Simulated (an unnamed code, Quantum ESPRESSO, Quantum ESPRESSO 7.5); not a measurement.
**Os(0001), 4 layers, one monolayer of Pt on hcp sites: vacuum level and surface dipole**

How much energy does it take to lift an electron out of Os(0001), 4 layers, one monolayer of Pt on hcp sites, and how far do the settings matter?

Main program and level: Quantum ESPRESSO 7.5; plane-wave DFT, PBE, GBRV ultrasoft pseudopotentials (geometry and cross-check by the unnamed code with PAW datasets; geometry under PBE).

This is a report of a sequence of runs, with most program output left out.

## 1. The structure

The cell holds 5 atoms: 4 Os and 1 Pt. Cell: a = 2.740 Å, b = 2.740 Å, c = 25.490 Å, α = 90.0°, β = 90.0°, γ = 60.0°. It derives from Os. Vacuum lies along c.

## 2. Relaxation with the unnamed code

A relaxation in the unnamed code fixes the structure of this slab for the runs on it.

Contents of input.yaml:

```yaml
crystal:
  lattice:
    - [2.74, 0.0, 0.0]
    - [1.37, 2.3729096064, 0.0]
    - [0.0, 0.0, 25.48969]
  atoms:
    - { symbol: Os, position: [0.6666666667, 0.6666666667, 0.3256218495] }
    - { symbol: Os, position: [0.0, 0.0, 0.4104887113] }
    - { symbol: Os, position: [0.6666666667, 0.6666666667, 0.4953555732] }
    - { symbol: Os, position: [0.0, 0.0, 0.580222435] }
    - { symbol: Pt, position: [0.6666666667, 0.6666666667, 0.6708589158] }
kpoints:
  mp_grid: { grid: [12, 12, 1] }
hamiltonian:
  xc: pbe
scf:
  occupations: { method: fermi_dirac, width: 0.1 }
  convergence: { dr2_threshold: 1.0e-08 }
efield:
  axis: 3
  dipole_correction: true
  ramp_position: 0.97
  ramp_width: 0.04
relax:
  f_tol: 0.01
  constraints: [{ sites: [0, 1] }]
output:
  write_potential: true
  write_density: true
  volumetric_format: npy
```

Command:

```console
$ dft run input.yaml --threads 4 --pin off --max-ram 8192MiB --backend cpu --events-out ev --progress --plain --runs-dir out
```

Elapsed: 19 s, on 4 threads of Arm Neoverse V2, shared host; peak memory 0.52 GiB; 70 s of CPU time.

The steps of the relaxation:

| step | energy less that of the first step (eV) | largest force component (eV/Å) |
| --- | --- | --- |
| 1 | 0.0000 | 0.6295 |
| 2 | 0.0111 | 0.8142 |
| 3 | -0.0132 | 0.0862 |
| 4 | -0.0135 | 0.0055 |

Relaxation step 2 was tried and not accepted.

The atoms that moved most (Å):

| atom | dx | dy | dz | length |
| --- | --- | --- | --- | --- |
| Os4 | 0.000 | 0.000 | -0.030 | 0.030 |
| Pt5 | 0.000 | 0.000 | -0.027 | 0.027 |
| Os3 | 0.000 | 0.000 | 0.016 | 0.016 |

The relaxed structure:

```xyz
5
Lattice="2.7400 0.0000 0.0000 1.3700 2.3729 0.0000 0.0000 0.0000 25.4897" Properties=species:S:1:pos:R:3
Os    2.7400    1.5819    8.3000
Os    0.0000    0.0000   10.4632
Os    2.7400    1.5819   12.6429
Os    0.0000    0.0000   14.7599
Pt    2.7400    1.5819   17.0730
```

The relaxation lowers the energy by 3 meV an atom. Held were the atoms numbered 1 and 2; the forces quoted are those on the free ones.

This step gave:

```
free energy                     : -58059.4453 eV
energy at zero smearing         : -58059.3754 eV
smearing term TS                : 0.1398 eV
Fermi energy                    : 7.888 eV
symmetry operations             : 6
work function of the upper face : 5.416 eV
work function of the lower face : 5.347 eV
dipole along the normal         : -0.002493 e·Å
```

## 3. Ground state

The two faces differ, so the slab has a dipole. tefield with eamp = 0 and dipfield cancel the false field of the periodic images; the ramp (emaxpos, eopreg) must lie in the vacuum. pw.x drops all symmetry for this, which costs k-points.

Level of this step: plane-wave DFT, PBE, GBRV ultrasoft pseudopotentials (Quantum ESPRESSO 7.5).

Contents of scf.in:

```
&control
  prefix = 'scf'
  outdir = './out'
  pseudo_dir = './pseudo'
  calculation = 'scf'
  tprnfor = .true.
  tefield = .true.
  dipfield = .true.
/
&system
  ibrav = 0
  nat = 5
  ntyp = 2
  ecutwfc = 40
  ecutrho = 200
  occupations = 'smearing'
  smearing = 'mv'
  degauss = 0.02
  edir = 3
  emaxpos = 0.97
  eopreg = 0.04
  eamp = 0.0
/
&electrons
  conv_thr = 1e-07
  mixing_beta = 0.4
  electron_maxstep = 120
  mixing_mode = 'local-TF'
/
ATOMIC_SPECIES
  Os  190.2300  os_pbe_v1.2.uspp.F.UPF
  Pt  195.0840  pt_pbe_v1.4.uspp.F.UPF
CELL_PARAMETERS angstrom
  2.74000000001769 0.00000000000000 0.00000000000000
  1.37000000000884 2.37290960638468 0.00000000000000
  0.00000000000000 0.00000000000000 25.48969000000000
ATOMIC_POSITIONS crystal
  Os  0.666666666667 0.666666666667 0.325621849500
  Os  -0.000000000000 -0.000000000000 0.410488711300
  Os  0.666666666667 0.666666666667 0.496000836373
  Os  -0.000000000000 -0.000000000000 0.579052852493
  Pt  0.666666666667 0.666666666667 0.669801985224
K_POINTS automatic
  12 12 1 0 0 0
```

Command:

```console
$ OMP_NUM_THREADS=1 mpirun -n 4 pw.x -nk 4 -in scf.in > scf.out
```

Read from the output:

| Quantity | Value |
| --- | --- |
| free energy | -13672.0620 eV |
| Fermi energy | 7.933 eV |
| dipole along the normal | -0.001645 e·Å |

The run needed 19 iterations to bring the estimated error under 1e-07 Ry; the largest force on any atom, held or free, is 0.51 eV/Å.

## 4. Potential by pp.x

The vacuum level is read from the electrostatic potential (plot_num = 11), averaged over planes.

Contents of pot.in:

```
&inputpp
  prefix = 'scf'
  outdir = './out'
  filplot = 'pot.dat'
  plot_num = 11
/
```

Command:

```console
$ OMP_NUM_THREADS=1 mpirun -n 4 pp.x -in pot.in > pot.out
```

Read from the output:

```
work function of the upper face                                       : 5.419 eV
slope of the potential above                                          : 1.08e-4 eV/Å
upper vacuum line continued to the top atoms, over the Fermi level    : 5.418 eV
work function of the lower face                                       : 5.373 eV
slope of the potential below                                          : -1.56e-4 eV/Å
lower vacuum line continued to the bottom atoms, over the Fermi level : 5.372 eV
```

The potential energy, planar mean oscillates, so the rows of the table below give means over windows of 1.13 Å about each position, cut where the curve ends. Its maxima inside the range that stand out by 2 % of the span (Å: eV): 8.3: -10.6, 9.4: -2.76, 10.4: -11.2, 11.6: -2.85, 12.7: -11.3, 13.7: -3.44, 14.7: -11.0, 16.0: -0.824. Its minima: 7.9: -13.6, 8.7: -14.0, 10.1: -14.4, 10.9: -14.5, 12.2: -14.5, 13.0: -14.5, 14.4: -14.2, 15.2: -14.3, 17.1: -26.0.

Electrostatic potential energy of an electron, with the sawtooth; zero at the Fermi level. Potential energy, planar mean against z; means over each step:

| z (Å) | potential energy, planar mean (eV) |
| --- | --- |
| 0.56 | 5.37 |
| 1.69 | 5.37 |
| 2.82 | 5.37 |
| 3.95 | 5.37 |
| 5.08 | 5.35 |
| 6.21 | 4.88 |
| 7.34 | -3.26 |
| 8.47 | -11.9 |
| 9.60 | -7.62 |
| 10.73 | -11.8 |
| 11.86 | -8.16 |
| 12.99 | -11.3 |
| 14.12 | -9.21 |
| 15.25 | -9.76 |
| 16.38 | -10.1 |
| 17.52 | -15.0 |
| 18.64 | 4.00 |
| 19.77 | 5.36 |
| 20.90 | 5.42 |
| 22.04 | 5.42 |
| 23.16 | 5.42 |
| 24.29 | 5.42 |

Electrostatic potential energy in the ca plane at fractional y = 0.667, with atoms of Os and Pt within 0.2 Å of it. With pseudopotentials it is smooth inside the atoms' cores, unlike the true potential.

Ten even steps from '0' (-61 eV) to '9' (5 eV), each cell a mean:
```
33378887888633368887888731258999999999999999
68548988888368548888898500027999999999999999
99747999987389737999998400017999999999999999
57458888888447448888898610038999999999999999
43478877788743478877889853368999999999999999
87888765688887888765689988889999999999999999
88898754578988888754579998899999999999999999
77788765688877788765689887789999999999999999
```
Columns run along c (16.0 Å, from fractional 0.31 to 0.94 of the cell; values clipped at the 3rd and 97th percentile), rows up along a (2.7 Å). Atoms in or near the plane, at fractional coordinates: Os at (0.33, 0.67), Os at (0.50, 0.67), Pt at (0.67, 0.67).

The vacuum is flat to 0.2 meV/Å, so its level is well defined. Inside the slab the curve depends on the local part of the pseudopotentials; only the vacuum level has a meaning of its own.

## 5. Macroscopic average

average.x takes the planar mean and smooths it over a window of one repeat.

Contents of avg.in:

```
1
pot.dat
1.0
471
3
4.0879122446
```

Command:

```console
$ OMP_NUM_THREADS=1 average.x < avg.in > avg.out
```

The potential energy (planar mean) oscillates, so the rows of the table below give means over windows of 1.08 Å about each position, cut where the curve ends. Its maxima inside the range that stand out by 2 % of the span (Å: eV): 8.3: -10.6, 9.4: -2.74, 10.4: -11.2, 11.5: -2.88, 12.7: -11.2, 13.7: -3.44, 14.8: -10.9, 16.0: -0.877. Its minima: 7.9: -13.7, 8.7: -14.0, 10.1: -14.5, 10.9: -14.5, 12.2: -14.5, 13.0: -14.5, 14.3: -14.3, 15.2: -14.3, 17.0: -26.0.

Electrostatic potential energy of an electron, with the sawtooth; zero at the Fermi level; window 2.1632 Å. The potential energy by z; means over each step:

| z (Å) | planar mean (eV) | running mean (eV) |
| --- | --- | --- |
| 0.54 | 5.37 | 5.38 |
| 1.62 | 5.37 | 5.37 |
| 2.70 | 5.37 | 5.37 |
| 3.78 | 5.37 | 5.37 |
| 4.86 | 5.36 | 5.33 |
| 5.94 | 5.14 | 4.71 |
| 7.02 | 1.43 | -0.834 |
| 8.10 | -11.7 | -8.29 |
| 9.18 | -7.16 | -9.57 |
| 10.26 | -12.4 | -9.94 |
| 11.34 | -7.40 | -9.80 |
| 12.42 | -12.3 | -10.0 |
| 13.50 | -7.98 | -10.1 |
| 14.58 | -12.3 | -9.89 |
| 15.66 | -5.84 | -9.28 |
| 16.74 | -17.9 | -13.0 |
| 17.82 | -7.40 | -8.18 |
| 18.90 | 4.76 | 3.23 |
| 19.98 | 5.39 | 5.32 |
| 21.06 | 5.42 | 5.41 |
| 22.14 | 5.42 | 5.42 |
| 23.22 | 5.42 | 5.42 |
| 24.30 | 5.42 | 5.41 |
| 25.38 | 5.40 | 5.40 |

Where the running mean is not flat inside, average.x's window, rounded to the grid, doesn't match the spacings there.

## 6. Density by pp.x

The density shows how far the electrons spill into the vacuum.

Contents of rho.in:

```
&inputpp
  prefix = 'scf'
  outdir = './out'
  filplot = 'rho.dat'
  plot_num = 0
/
```

Command:

```console
$ OMP_NUM_THREADS=1 mpirun -n 4 pp.x -in rho.in > rho.out
```

Numbers from this step:

```
electrons by integration : 80.00 e
```

Mean over planes. The valence density, planar mean by z:

| z (Å) | valence density, planar mean (e/Å³) |
| --- | --- |
| 4.5 | 1.5e-4 |
| 5.0 | 5.5e-4 |
| 5.5 | 0.00206 |
| 6.0 | 0.00756 |
| 6.5 | 0.0281 |
| 7.0 | 0.102 |
| 7.5 | 0.444 |
| 8.0 | 1.76 |
| 8.5 | 1.85 |
| 9.0 | 0.711 |
| 9.5 | 0.438 |
| 10.0 | 1.35 |
| 10.5 | 1.77 |
| 11.0 | 1.12 |
| 11.5 | 0.415 |
| 12.0 | 0.814 |
| 12.5 | 1.82 |
| 13.0 | 1.67 |
| 13.5 | 0.514 |
| 14.0 | 0.624 |
| 14.5 | 1.84 |
| 15.0 | 1.82 |
| 15.5 | 0.574 |
| 16.0 | 0.335 |
| 16.5 | 1.03 |
| 17.0 | 1.76 |
| 17.5 | 1.48 |
| 18.0 | 0.298 |
| 18.5 | 0.0652 |
| 19.0 | 0.0153 |
| 19.5 | 0.00362 |
| 20.0 | 8.9e-4 |
| 20.5 | 2.2e-4 |
| 21.0 | 5.6e-5 |

Valence density in the ca plane at fractional y = 0.667, with atoms of Os and Pt within 0.2 Å of it. It is the smooth field of the valence electrons, not physical close to the nuclei.

Values in e/Å³, 5 rows by 16 columns, each cell a mean:
```
4.6 1.0 0.5 0.5 3.5 2.5 0.5 0.4 1.4 4.5 0.5 0.0 0.0 0.0 0.0 0.0
3.9 1.7 0.3 0.5 3.2 3.4 0.4 0.3 2.5 3.4 0.9 0.0 0.0 0.0 0.0 0.0
4.4 0.9 0.5 0.5 3.3 2.4 0.5 0.4 1.3 4.3 0.4 0.0 0.0 0.0 0.0 0.0
0.6 0.4 1.2 0.6 0.6 0.5 0.9 0.9 0.4 0.6 0.1 0.0 0.0 0.0 0.0 0.0
0.6 0.4 1.3 0.6 0.6 0.5 0.9 1.0 0.4 0.6 0.1 0.0 0.0 0.0 0.0 0.0
```
Columns run along c (16.0 Å, from fractional 0.31 to 0.94 of the cell), rows up along a (2.7 Å). Atoms in or near the plane, at fractional coordinates: Os at (0.33, 0.67), Os at (0.50, 0.67), Pt at (0.67, 0.67).

The density integrates to 80.000 electrons, as the 80 of the input ask.

## 7. Projected density of states

Projections on atomic orbitals tell which layers and orbitals hold the states near the zero of energy.

Contents of pdos.in:

```
&projwfc
  prefix = 'scf'
  outdir = './out'
  filpdos = 'pdos'
  Emin = -0.067
  Emax = 11.933
  DeltaE = 0.1
  ngauss = 0
  degauss = 0.01
/
```

Command:

```console
$ OMP_NUM_THREADS=1 mpirun -n 4 projwfc.x -in pdos.in > pdos.out
```

Numbers from this step:

```
spilling of the projection : 0.0013
```

Projected DOS an atom over height of the atomic layer and energy from the Fermi level. Columns are the atomic layers from the bottom up.

Values in states/eV, 22 rows by 5 columns, each cell a mean:
```
1.58 1.12 1.33 1.33 0.58
0.89 0.61 0.54 0.90 0.53
1.25 0.97 0.68 1.04 1.05
1.33 0.57 0.46 0.89 0.85
1.22 0.67 0.58 1.19 1.29
0.83 0.50 0.44 0.69 1.39
1.58 0.82 0.87 0.71 1.30
1.15 1.01 1.01 1.03 1.94
2.42 1.47 1.26 1.20 1.84
1.82 1.36 1.40 1.29 1.62
1.06 1.10 1.55 1.31 2.27
1.24 1.32 1.40 1.32 2.33
0.40 0.77 0.71 0.68 1.29
1.08 1.05 1.05 1.04 1.25
1.13 1.34 1.30 1.33 1.62
0.57 1.00 0.75 0.86 0.87
0.75 0.98 0.82 0.98 0.94
0.85 1.30 1.05 1.14 0.98
0.53 0.99 1.08 0.94 0.79
0.32 0.89 1.03 0.80 0.31
0.26 0.68 0.87 0.56 0.27
0.14 0.35 0.41 0.30 0.15
```
Columns: height of the atomic layer (Å) from 8.3 to 17.1; rows upwards: energy from the Fermi level (eV) from -8.00 to 1.40.

The atomic orbitals miss 0.1 % of the occupied states; for empty states the projections can miss much more.

## 8. Ground state: open boundaries by the effective screening medium

Open boundaries by another road: assume_isolated = 'esm' with bc1, the slab centred on z = 0.

Contents of esm.in:

```
&control
  prefix = 'esm'
  outdir = './out'
  pseudo_dir = './pseudo'
  calculation = 'scf'
  tprnfor = .true.
/
&system
  ibrav = 0
  nat = 5
  ntyp = 2
  ecutwfc = 40
  ecutrho = 200
  occupations = 'smearing'
  smearing = 'mv'
  degauss = 0.02
  assume_isolated = 'esm'
  esm_bc = 'bc1'
/
&electrons
  conv_thr = 1e-07
  mixing_beta = 0.4
  electron_maxstep = 120
  mixing_mode = 'local-TF'
/
ATOMIC_SPECIES
  Os  190.2300  os_pbe_v1.2.uspp.F.UPF
  Pt  195.0840  pt_pbe_v1.4.uspp.F.UPF
CELL_PARAMETERS angstrom
  2.74000000001769 0.00000000000000 0.00000000000000
  1.37000000000884 2.37290960638468 0.00000000000000
  0.00000000000000 0.00000000000000 25.48969000000000
ATOMIC_POSITIONS crystal
  Os  0.666666666667 0.666666666667 -0.172090067862
  Os  -0.000000000000 -0.000000000000 -0.087223206062
  Os  0.666666666667 0.666666666667 -0.001711080989
  Os  -0.000000000000 -0.000000000000 0.081340935131
  Pt  0.666666666667 0.666666666667 0.172090067862
K_POINTS automatic
  12 12 1 0 0 0
```

Command:

```console
$ OMP_NUM_THREADS=1 mpirun -n 4 pw.x -nk 4 -in esm.in > esm.out
```

Read from the output:

```
Fermi energy                                                   : -5.398 eV
vacuum line at the lower end of the cell, over the Fermi level : 5.371 eV
vacuum line at the upper end of the cell, over the Fermi level : 5.425 eV
```

The potential energy, planar mean oscillates, so the rows of the table below give means over windows of 1.13 Å about each position, cut where the curve ends. Its maxima inside the range that stand out by 2 % of the span (Å: eV): -4.4: -10.6, -3.3: -2.76, -2.3: -11.2, -1.1: -2.86, 0.0: -11.3, 1.0: -3.44, 2.0: -11.0, 3.3: -0.826. Its minima: -4.8: -13.6, -4.0: -14.0, -2.6: -14.4, -1.8: -14.5, -0.5: -14.5, 0.3: -14.5, 1.7: -14.2, 2.5: -14.3, 4.4: -26.0.

Electrostatic potential energy of an electron; zero at the Fermi level. The potential energy, planar mean by z; means over each step:

| z (Å) | potential energy, planar mean (eV) |
| --- | --- |
| -12.12 | 5.37 |
| -11.00 | 5.37 |
| -9.87 | 5.37 |
| -8.74 | 5.37 |
| -7.61 | 5.35 |
| -6.48 | 4.88 |
| -5.35 | -3.19 |
| -4.22 | -11.9 |
| -3.09 | -7.61 |
| -1.96 | -11.9 |
| -0.83 | -8.14 |
| 0.30 | -11.3 |
| 1.43 | -9.19 |
| 2.56 | -9.80 |
| 3.69 | -10.0 |
| 4.82 | -15.1 |
| 5.95 | 4.00 |
| 7.08 | 5.37 |
| 8.21 | 5.42 |
| 9.34 | 5.42 |
| 10.47 | 5.43 |
| 11.60 | 5.43 |

The vacuum levels are read from the outermost 0.7 Å of the cell on either side.

The run needed 39 iterations to bring the estimated error under 1e-07 Ry; the largest force on any atom, held or free, is 0.51 eV/Å.

The upper level is 5.425 eV against 5.419 eV from the periodic run.

## 9. SCF with pw.x: PBEsol, PseudoDojo norm-conserving

Next, another level on the same atoms.

Level of this step: plane-wave DFT, PBEsol, PseudoDojo norm-conserving pseudopotentials (Quantum ESPRESSO 7.5).

dojo-pbesol.in, as its differences from the input of step 8:

```diff
@@ -1,3 +1,3 @@
 &control
-  prefix = 'esm'
+  prefix = 'dojo-pbesol'
   outdir = './out'
@@ -11,4 +11,4 @@
   ntyp = 2
-  ecutwfc = 40
-  ecutrho = 200
+  ecutwfc = 76
+  ecutrho = 304
   occupations = 'smearing'
@@ -26,4 +26,4 @@
 ATOMIC_SPECIES
-  Os  190.2300  os_pbe_v1.2.uspp.F.UPF
-  Pt  195.0840  pt_pbe_v1.4.uspp.F.UPF
+  Os  190.2300  Os.dojo-sr-pbesol-0.4.1-standard.upf
+  Pt  195.0840  Pt.dojo-sr-pbesol-0.4.1-standard.upf
 CELL_PARAMETERS angstrom
```

Command:

```console
$ OMP_NUM_THREADS=1 mpirun -n 4 pw.x -nk 4 -in dojo-pbesol.in > dojo-pbesol.out
```

Numbers from this step:

```
free energy                                                    : -14561.7252 eV
Fermi energy                                                   : -5.526 eV
vacuum line at the lower end of the cell, over the Fermi level : 5.491 eV
vacuum line at the upper end of the cell, over the Fermi level : 5.561 eV
```

The potential energy, planar mean oscillates, so the rows of the table below give means over windows of 2.17 Å about each position, cut where the curve ends. Its maxima inside the range that stand out by 2 % of the span (Å: eV): -3.3: -2.54, -1.1: -2.66, 1.0: -3.26, 3.3: -0.678. Its minima: -4.3: -38.6, -2.3: -39.2, 0.0: -39.2, 2.1: -39.2, 4.3: -39.8.

Electrostatic potential energy of an electron; zero at the Fermi level. Table of potential energy, planar mean by z; means over each step:

| z (Å) | potential energy, planar mean (eV) |
| --- | --- |
| -11.66 | 5.49 |
| -9.49 | 5.49 |
| -7.32 | 5.38 |
| -5.15 | -12.7 |
| -2.98 | -18.4 |
| -0.81 | -18.4 |
| 1.36 | -19.1 |
| 3.53 | -15.9 |
| 5.70 | -1.60 |
| 7.88 | 5.55 |
| 10.04 | 5.56 |
| 12.21 | 5.56 |

The upper face goes from 5.425 eV (PBE, GBRV) to 5.561 eV, a change of +0.135 eV.

## 10. Ground state: RPBE, GBRV ultrasoft

Level of this step: plane-wave DFT, RPBE, GBRV ultrasoft pseudopotentials made under PBE (Quantum ESPRESSO 7.5). input_dft overrides the functional of the files.

gbrv-rpbe.in, as its differences from the input of step 9:

```diff
@@ -1,3 +1,3 @@
 &control
-  prefix = 'dojo-pbesol'
+  prefix = 'gbrv-rpbe'
   outdir = './out'
@@ -11,4 +11,5 @@
   ntyp = 2
-  ecutwfc = 76
-  ecutrho = 304
+  ecutwfc = 40
+  ecutrho = 200
+  input_dft = 'rpbe'
   occupations = 'smearing'
@@ -26,4 +27,4 @@
 ATOMIC_SPECIES
-  Os  190.2300  Os.dojo-sr-pbesol-0.4.1-standard.upf
-  Pt  195.0840  Pt.dojo-sr-pbesol-0.4.1-standard.upf
+  Os  190.2300  os_pbe_v1.2.uspp.F.UPF
+  Pt  195.0840  pt_pbe_v1.4.uspp.F.UPF
 CELL_PARAMETERS angstrom
```

Command:

```console
$ OMP_NUM_THREADS=1 mpirun -n 4 pw.x -nk 4 -in gbrv-rpbe.in > gbrv-rpbe.out
```

Numbers from this step:

```
free energy                                                    : -13675.2057 eV
Fermi energy                                                   : -5.239 eV
vacuum line at the lower end of the cell, over the Fermi level : 5.227 eV
vacuum line at the upper end of the cell, over the Fermi level : 5.250 eV
```

The potential energy, planar mean oscillates, so the rows of the table below give means over windows of 1.13 Å about each position, cut where the curve ends. Its maxima inside the range that stand out by 2 % of the span (Å: eV): -4.4: -10.6, -3.3: -2.83, -2.3: -11.3, -1.1: -2.93, 0.0: -11.3, 1.0: -3.51, 2.0: -11.0, 3.3: -0.914. Its minima: -4.8: -13.7, -4.0: -14.0, -2.6: -14.5, -1.8: -14.6, -0.5: -14.6, 0.3: -14.5, 1.7: -14.3, 2.5: -14.4, 4.4: -26.0.

Electrostatic potential energy of an electron; zero at the Fermi level. Potential energy, planar mean against z; means over each step:

| z (Å) | potential energy, planar mean (eV) |
| --- | --- |
| -12.12 | 5.23 |
| -11.00 | 5.23 |
| -9.87 | 5.23 |
| -8.74 | 5.23 |
| -7.61 | 5.20 |
| -6.48 | 4.74 |
| -5.35 | -3.28 |
| -4.22 | -12.0 |
| -3.09 | -7.67 |
| -1.96 | -11.9 |
| -0.83 | -8.21 |
| 0.30 | -11.4 |
| 1.43 | -9.25 |
| 2.56 | -9.88 |
| 3.69 | -10.1 |
| 4.82 | -15.1 |
| 5.95 | 3.83 |
| 7.08 | 5.19 |
| 8.21 | 5.25 |
| 9.34 | 5.25 |
| 10.47 | 5.25 |
| 11.60 | 5.25 |

The upper face goes from 5.425 eV (PBE, GBRV) to 5.250 eV, a change of -0.175 eV.

[end of part 1 of 2]

[Logs are printed without paths, hosts, clocks, repeated set-up lines and the standing remarks that a program may print on its own settings, such as how far it seeks lower states.]

[Hosts, paths, dates, database ids (printed as entryN), source tags and the programs' standing remarks are cut or masked in the printed files.]

[Maps of the electrostatic potential energy from the unnamed code leave out the sawtooth potential of an applied field or a dipole correction, so their vacuum need not be flat; planar profiles and work functions include it.]
